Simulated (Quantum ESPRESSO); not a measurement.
# 1T-SnSSe, 1 layer, stepped through biaxial strain, part 6 of 7

Wanted: a table for 1T-SnSSe, 1 layer against biaxial strain, and what can be fitted to it.

Quantum ESPRESSO 7.5; plane-wave DFT, PBE, GBRV ultrasoft pseudopotentials.

So far. Step 6 (Band structure, -4 %): Along this path the valence top lies at Γ and the conduction bottom at M. Step 7 (Relaxing the ions, -3 %): The relaxation lowers the energy by 5 meV an atom.

**9. Relaxing the ions, 3 %**

m7.relax.in reads:

```
&control
  prefix = 'm7.relax'
  outdir = './out'
  pseudo_dir = './pseudo'
  nstep = 40
  forc_conv_thr = 0.0003
  calculation = 'relax'
  tstress = .true.
/
&system
  ibrav = 0
  nat = 3
  ntyp = 3
  ecutwfc = 50
  ecutrho = 250
  occupations = 'smearing'
  smearing = 'fd'
  degauss = 0.002
/
&electrons
  conv_thr = 1e-09
  mixing_beta = 0.4
  electron_maxstep = 120
  mixing_mode = 'plain'
/
&ions
/
ATOMIC_SPECIES
  Se  78.9710  se_pbe_v1.uspp.F.UPF
  Sn  118.7100  sn_pbe_v1.4.uspp.F.UPF
  S   32.0600  s_pbe_v1.4.uspp.F.UPF
CELL_PARAMETERS angstrom
  3.87474446593000 0.00000000000000 0.00000000000000
  -1.93737223245000 3.35562714084000 0.00000000000000
  0.00000000000000 0.00000000000000 17.04787102000000
ATOMIC_POSITIONS crystal
  Se  0.666666666700 0.333333333300 0.410376054200
  Sn  0.000000000000 0.000000000000 0.505617380500
  S   0.333333333300 0.666666666700 0.591603309700
K_POINTS automatic
  12 12 1 0 0 0
```

Launch:

```
> OMP_NUM_THREADS=1 mpirun -n 4 pw.x -nk 4 -in m7.relax.in > m7.relax.out
```

The log of the run:

```text
[banner, memory and clock lines left out]
Program PWSCF v.7.5 starts
[...]
Message from routine setup:
[...]
number of electrons       =        26.00
     number of Kohn-Sham states=           17
     kinetic-energy cutoff     =      50.0000  Ry
     charge density cutoff     =     250.0000  Ry
[...]
number of k points=    19  Fermi-Dirac smearing, width (Ry)=  0.0020
[...]
Dense  grid:    99895 G-vectors     FFT dimensions: (  40,  40, 180)
[...]
negative rho (up, down):  1.621E-04 0.000E+00
     Starting wfcs are   17 randomized atomic wfcs
[...]
negative rho (up, down):  5.474E-05 0.000E+00
[...]
estimated scf accuracy    <       0.52626597 Ry
[...]
negative rho (up, down):  1.048E-04 0.000E+00
[...]
estimated scf accuracy    <       0.09088849 Ry
[...]
negative rho (up, down):  1.493E-04 0.000E+00
[...]
estimated scf accuracy    <       0.03491530 Ry
[...]
negative rho (up, down):  1.832E-04 0.000E+00
[...]
estimated scf accuracy    <       0.02837116 Ry
[...]
negative rho (up, down):  2.272E-04 0.000E+00
[...]
estimated scf accuracy    <       0.00115330 Ry
[...]
negative rho (up, down):  2.372E-04 0.000E+00
[...]
estimated scf accuracy    <       0.00023225 Ry
[...]
negative rho (up, down):  2.432E-04 0.000E+00
[...]
estimated scf accuracy    <       0.00000978 Ry
[...]
negative rho (up, down):  2.455E-04 0.000E+00
[...]
estimated scf accuracy    <       0.00000797 Ry
[...]
negative rho (up, down):  2.467E-04 0.000E+00
[...]
estimated scf accuracy    <       0.00000172 Ry
[...]
negative rho (up, down):  2.475E-04 0.000E+00
[...]
estimated scf accuracy    <       0.00000042 Ry
[...]
negative rho (up, down):  2.479E-04 0.000E+00
[...]
estimated scf accuracy    <       0.00000019 Ry
[...]
negative rho (up, down):  2.482E-04 0.000E+00
[...]
estimated scf accuracy    <       0.00000002 Ry
[...]
negative rho (up, down):  2.484E-04 0.000E+00
[...]
estimated scf accuracy    <          1.9E-09 Ry
[...]
negative rho (up, down):  2.486E-04 0.000E+00
[...]
the Fermi energy is    -1.6668 ev
!    total energy              =    -227.01747136 Ry
     estimated scf accuracy    <          5.1E-10 Ry
     smearing contrib. (-TS)   =      -0.00000000 Ry
     internal energy E=F+TS    =    -227.01747136 Ry
[...]
one-electron contribution =    -630.99947181 Ry
     hartree contribution      =     322.31393182 Ry
     xc contribution           =     -81.07311724 Ry
     ewald contribution        =     162.74118587 Ry
     convergence has been achieved in  14 iterations
     negative rho (up, down):  2.486E-04 0.000E+00
[...]
Total force =     0.017775     Total SCF correction =     0.000065
[...]
negative rho (up, down):  2.486E-04 0.000E+00
[...]
negative rho (up, down):  2.499E-04 0.000E+00
[...]
negative rho (up, down):  2.493E-04 0.000E+00
[...]
estimated scf accuracy    <       0.00000548 Ry
[...]
negative rho (up, down):  2.492E-04 0.000E+00
[...]
estimated scf accuracy    <       0.00000123 Ry
[...]
negative rho (up, down):  2.492E-04 0.000E+00
[...]
estimated scf accuracy    <       0.00000064 Ry
[...]
negative rho (up, down):  2.493E-04 0.000E+00
[...]
estimated scf accuracy    <       0.00000014 Ry
[...]
negative rho (up, down):  2.493E-04 0.000E+00
[...]
estimated scf accuracy    <       0.00000001 Ry
[...]
negative rho (up, down):  2.493E-04 0.000E+00
[...]
estimated scf accuracy    <          1.9E-09 Ry
[...]
negative rho (up, down):  2.494E-04 0.000E+00
[...]
the Fermi energy is    -1.6698 ev
!    total energy              =    -227.01775989 Ry
     estimated scf accuracy    <          9.7E-10 Ry
     smearing contrib. (-TS)   =      -0.00000000 Ry
     internal energy E=F+TS    =    -227.01775989 Ry
[...]
one-electron contribution =    -632.06603667 Ry
     hartree contribution      =     322.84411501 Ry
     xc contribution           =     -81.07928514 Ry
     ewald contribution        =     163.28344691 Ry
     convergence has been achieved in   7 iterations
     negative rho (up, down):  2.494E-04 0.000E+00
[...]
Total force =     0.014689     Total SCF correction =     0.000081
[...]
negative rho (up, down):  2.494E-04 0.000E+00
[...]
WARNING: bfgs curvature condition failed, Theta= 0.968
[...]
negative rho (up, down):  2.509E-04 0.000E+00
[...]
negative rho (up, down):  2.502E-04 0.000E+00
[...]
estimated scf accuracy    <       0.00000696 Ry
[...]
negative rho (up, down):  2.501E-04 0.000E+00
[...]
estimated scf accuracy    <       0.00000151 Ry
[...]
negative rho (up, down):  2.501E-04 0.000E+00
[...]
estimated scf accuracy    <       0.00000052 Ry
[...]
negative rho (up, down):  2.502E-04 0.000E+00
[...]
estimated scf accuracy    <       0.00000022 Ry
[...]
negative rho (up, down):  2.502E-04 0.000E+00
[...]
estimated scf accuracy    <       0.00000002 Ry
[...]
negative rho (up, down):  2.503E-04 0.000E+00
[...]
estimated scf accuracy    <          2.5E-09 Ry
[...]
negative rho (up, down):  2.503E-04 0.000E+00
[...]
estimated scf accuracy    <          1.0E-09 Ry
[...]
negative rho (up, down):  2.504E-04 0.000E+00
[...]
the Fermi energy is    -1.6724 ev
!    total energy              =    -227.01801626 Ry
     estimated scf accuracy    <          1.9E-11 Ry
     smearing contrib. (-TS)   =      -0.00000000 Ry
     internal energy E=F+TS    =    -227.01801626 Ry
[...]
one-electron contribution =    -633.25257763 Ry
     hartree contribution      =     323.43423208 Ry
     xc contribution           =     -81.08618547 Ry
     ewald contribution        =     163.88651476 Ry
     convergence has been achieved in   8 iterations
     negative rho (up, down):  2.504E-04 0.000E+00
[...]
Total force =     0.011255     Total SCF correction =     0.000006
[...]
negative rho (up, down):  2.504E-04 0.000E+00
[...]
negative rho (up, down):  2.533E-04 0.000E+00
[...]
negative rho (up, down):  2.517E-04 0.000E+00
[...]
estimated scf accuracy    <       0.00001587 Ry
[...]
negative rho (up, down):  2.514E-04 0.000E+00
[...]
estimated scf accuracy    <       0.00000338 Ry
[...]
negative rho (up, down):  2.514E-04 0.000E+00
[...]
estimated scf accuracy    <       0.00000068 Ry
[...]
negative rho (up, down):  2.515E-04 0.000E+00
[...]
estimated scf accuracy    <       0.00000049 Ry
[...]
negative rho (up, down):  2.516E-04 0.000E+00
[...]
estimated scf accuracy    <       0.00000004 Ry
[...]
negative rho (up, down):  2.517E-04 0.000E+00
[...]
estimated scf accuracy    <          5.0E-09 Ry
[...]
negative rho (up, down):  2.517E-04 0.000E+00
[...]
estimated scf accuracy    <          1.1E-09 Ry
[...]
negative rho (up, down):  2.518E-04 0.000E+00
[...]
estimated scf accuracy    <          4.3E-11 Ry
[...]
negative rho (up, down):  2.518E-04 0.000E+00
[...]
the Fermi energy is    -1.6804 ev
!    total energy              =    -227.01827518 Ry
     estimated scf accuracy    <          3.7E-12 Ry
     smearing contrib. (-TS)   =      -0.00000000 Ry
     internal energy E=F+TS    =    -227.01827518 Ry
[...]
one-electron contribution =    -635.05235370 Ry
     hartree contribution      =     324.32921324 Ry
     xc contribution           =     -81.09669000 Ry
     ewald contribution        =     164.80155527 Ry
     convergence has been achieved in   9 iterations
     negative rho (up, down):  2.518E-04 0.000E+00
[...]
Total force =     0.006021     Total SCF correction =     0.000007
[...]
negative rho (up, down):  2.518E-04 0.000E+00
[...]
negative rho (up, down):  2.555E-04 0.000E+00
[...]
negative rho (up, down):  2.534E-04 0.000E+00
[...]
estimated scf accuracy    <       0.00002127 Ry
[...]
negative rho (up, down):  2.529E-04 0.000E+00
[...]
estimated scf accuracy    <       0.00000464 Ry
[...]
negative rho (up, down):  2.530E-04 0.000E+00
[...]
estimated scf accuracy    <       0.00000266 Ry
[...]
negative rho (up, down):  2.531E-04 0.000E+00
[...]
estimated scf accuracy    <       0.00000054 Ry
[...]
negative rho (up, down):  2.532E-04 0.000E+00
[...]
estimated scf accuracy    <       0.00000004 Ry
[...]
negative rho (up, down):  2.533E-04 0.000E+00
[...]
estimated scf accuracy    <          6.4E-09 Ry
[...]
negative rho (up, down):  2.534E-04 0.000E+00
[...]
estimated scf accuracy    <          1.2E-09 Ry
[...]
negative rho (up, down):  2.535E-04 0.000E+00
[...]
estimated scf accuracy    <          6.7E-11 Ry
[...]
negative rho (up, down):  2.535E-04 0.000E+00
[...]
the Fermi energy is    -1.6773 ev
!    total energy              =    -227.01837772 Ry
     estimated scf accuracy    <          1.3E-11 Ry
     smearing contrib. (-TS)   =      -0.00000000 Ry
     internal energy E=F+TS    =    -227.01837772 Ry
[...]
one-electron contribution =    -637.11572437 Ry
     hartree contribution      =     325.35530005 Ry
     xc contribution           =     -81.10881516 Ry
     ewald contribution        =     165.85086175 Ry
     convergence has been achieved in   9 iterations
     negative rho (up, down):  2.535E-04 0.000E+00
[...]
Total force =     0.000447     Total SCF correction =     0.000009
[...]
negative rho (up, down):  2.535E-04 0.000E+00
[...]
negative rho (up, down):  2.535E-04 0.000E+00
[...]
negative rho (up, down):  2.535E-04 0.000E+00
[...]
estimated scf accuracy    <       0.00000002 Ry
[...]
negative rho (up, down):  2.535E-04 0.000E+00
[...]
estimated scf accuracy    <       0.00000004 Ry
[...]
negative rho (up, down):  2.535E-04 0.000E+00
[...]
estimated scf accuracy    <          1.1E-09 Ry
[...]
negative rho (up, down):  2.535E-04 0.000E+00
[...]
estimated scf accuracy    <          1.4E-10 Ry
[...]
negative rho (up, down):  2.535E-04 0.000E+00
[...]
estimated scf accuracy    <          2.9E-11 Ry
[...]
negative rho (up, down):  2.535E-04 0.000E+00
[...]
the Fermi energy is    -1.6778 ev
!    total energy              =    -227.01837788 Ry
     estimated scf accuracy    <          1.7E-12 Ry
     smearing contrib. (-TS)   =      -0.00000000 Ry
     internal energy E=F+TS    =    -227.01837788 Ry
[...]
one-electron contribution =    -637.09474823 Ry
     hartree contribution      =     325.34489254 Ry
     xc contribution           =     -81.10868541 Ry
     ewald contribution        =     165.84016322 Ry
     convergence has been achieved in   6 iterations
     negative rho (up, down):  2.535E-04 0.000E+00
[...]
Total force =     0.000239     Total SCF correction =     0.000008
[...]
negative rho (up, down):  2.535E-04 0.000E+00
[...]
```

The job ended after 2.5 min (4 MPI ranks of Arm Neoverse V1, shared host; peak memory 0.73 GiB; 9.9 min of CPU time).

Step by step:

| step | energy less that of the first step (eV) | largest force (eV/Å) |
| --- | --- | --- |
| 1 | 0.0000 | 0.3342 |
| 2 | -0.0039 | 0.2732 |
| 3 | -0.0074 | 0.2061 |
| 4 | -0.0109 | 0.1120 |
| 5 | -0.0123 | 0.0093 |
| 6 | -0.0123 | 0.0050 |

The atoms that moved most (Å):

| atom | dx | dy | dz | length |
| --- | --- | --- | --- | --- |
| Se1 | 0.000 | 0.000 | 0.038 | 0.038 |
| S3 | 0.000 | 0.000 | -0.038 | 0.038 |

The relaxed structure:

```
Se Sn S
1.0
     3.87474    0.00000    0.00000
    -1.93737    3.35563    0.00000
     0.00000    0.00000   17.04787
Se Sn S
1 1 1
Direct
  0.66667 0.33333 0.41263
  0.00000 0.00000 0.50556
  0.33333 0.66667 0.58940
```

The relaxation lowers the energy by 4 meV an atom.

Read from the output:

```
free energy  : -3088.7424 eV
Fermi energy : -1.678 eV
```

**10. SCF with pw.x, 3 %**

m7.scf.in reads:

```
&control
  prefix = 'm7.scf'
  outdir = './out'
  pseudo_dir = './pseudo'
  calculation = 'scf'
  tprnfor = .true.
  tefield = .true.
  dipfield = .true.
/
&system
  ibrav = 0
  nat = 3
  ntyp = 3
  ecutwfc = 40
  ecutrho = 200
  occupations = 'smearing'
  smearing = 'fd'
  degauss = 0.002
  edir = 3
  emaxpos = 0.97
  eopreg = 0.04
  eamp = 0.0
  nbnd = 17
/
&electrons
  conv_thr = 1e-09
  mixing_beta = 0.4
  electron_maxstep = 120
  mixing_mode = 'plain'
/
ATOMIC_SPECIES
  Se  78.9710  se_pbe_v1.uspp.F.UPF
  Sn  118.7100  sn_pbe_v1.4.uspp.F.UPF
  S   32.0600  s_pbe_v1.4.uspp.F.UPF
CELL_PARAMETERS angstrom
  3.87474446593000 0.00000000000000 0.00000000000000
  -1.93737223245000 3.35562714084000 0.00000000000000
  0.00000000000000 0.00000000000000 17.04787102000000
ATOMIC_POSITIONS crystal
  Se  0.666666666700 0.333333333300 0.412630857300
  Sn  0.000000000000 0.000000000000 0.505563169700
  S   0.333333333300 0.666666666700 0.589402717400
K_POINTS automatic
  12 12 1 0 0 0
```

Launch:

```
> OMP_NUM_THREADS=1 mpirun -n 4 pw.x -nk 4 -in m7.scf.in > m7.scf.out
```

The log of the run:

```text
[banner, memory and clock lines left out]
Program PWSCF v.7.5 starts
[...]
number of electrons       =        26.00
     number of Kohn-Sham states=           17
     kinetic-energy cutoff     =      40.0000  Ry
     charge density cutoff     =     200.0000  Ry
[...]
number of k points=    74  Fermi-Dirac smearing, width (Ry)=  0.0020
[...]
Dense  grid:    71617 G-vectors     FFT dimensions: (  36,  36, 150)
[...]
negative rho (up, down):  1.780E-04 0.000E+00
[...]
Starting wfcs are   17 randomized atomic wfcs
[...]
negative rho (up, down):  4.954E-05 0.000E+00
[...]
estimated scf accuracy    <       0.53829946 Ry
[...]
negative rho (up, down):  8.161E-05 0.000E+00
[...]
estimated scf accuracy    <       0.12071739 Ry
[...]
negative rho (up, down):  1.067E-04 0.000E+00
[...]
estimated scf accuracy    <       0.19262208 Ry
[...]
negative rho (up, down):  1.432E-04 0.000E+00
[...]
estimated scf accuracy    <       0.02056379 Ry
[...]
negative rho (up, down):  1.897E-04 0.000E+00
[...]
estimated scf accuracy    <       0.00141936 Ry
[...]
negative rho (up, down):  1.967E-04 0.000E+00
[...]
estimated scf accuracy    <       0.00027395 Ry
[...]
negative rho (up, down):  2.024E-04 0.000E+00
[...]
estimated scf accuracy    <       0.00001062 Ry
[...]
negative rho (up, down):  2.043E-04 0.000E+00
[...]
estimated scf accuracy    <       0.00000619 Ry
[...]
negative rho (up, down):  2.055E-04 0.000E+00
[...]
estimated scf accuracy    <       0.00000081 Ry
[...]
negative rho (up, down):  2.062E-04 0.000E+00
[...]
estimated scf accuracy    <       0.00000024 Ry
[...]
negative rho (up, down):  2.066E-04 0.000E+00
[...]
estimated scf accuracy    <       0.00000001 Ry
[...]
negative rho (up, down):  2.068E-04 0.000E+00
[...]
Total length         30.9272 bohr
[...]
estimated scf accuracy    <          2.1E-09 Ry
[...]
negative rho (up, down):  2.072E-04 0.000E+00
[...]
Computed dipole along edir(3) :
        Dipole               -0.0459 Ry au,         -0.1167 Debye
        Dipole field         -0.0004 Ry au,
        Potential amp.        0.0239 Ry
        Total length         30.9272 bohr
[...]
the Fermi energy is    -1.6872 ev
!    total energy              =    -227.01192610 Ry
     estimated scf accuracy    <          7.8E-11 Ry
     smearing contrib. (-TS)   =      -0.00000000 Ry
     internal energy E=F+TS    =    -227.01192610 Ry
[...]
one-electron contribution =    -637.08633799 Ry
     hartree contribution      =     325.34435729 Ry
     xc contribution           =     -81.11012635 Ry
     ewald contribution        =     165.84016323 Ry
     electric field correction =       0.00001772 Ry
     convergence has been achieved in  13 iterations
     negative rho (up, down):  2.072E-04 0.000E+00
[...]
Total force =     0.000690     Total SCF correction =     0.000020
[...]
```

Elapsed: 63 s, on 4 MPI ranks; peak memory 0.62 GiB; 4.2 min of CPU time.

Read from the output:

```
free energy                          : -3088.6546 eV
Fermi energy                         : -1.687 eV
dipole along the normal              : -0.02430 e·Å
valence top, on the run's zero       : -2.238 eV
conduction bottom, on the run's zero : -1.156 eV
gap by band count                    : 1.082 eV
```

(Continued in part 7 of 7.)

[Logs are printed without paths, hosts, clocks, repeated set-up lines and the standing remarks that a program may print on its own settings, such as how far it seeks lower states.]

[Hosts, paths, dates, database ids (printed as entryN), source tags and the programs' standing remarks are cut or masked in the printed files.]

[Maps of the electrostatic potential energy from the unnamed code leave out the sawtooth potential of an applied field or a dipole correction, so their vacuum need not be flat; planar profiles and work functions include it.]
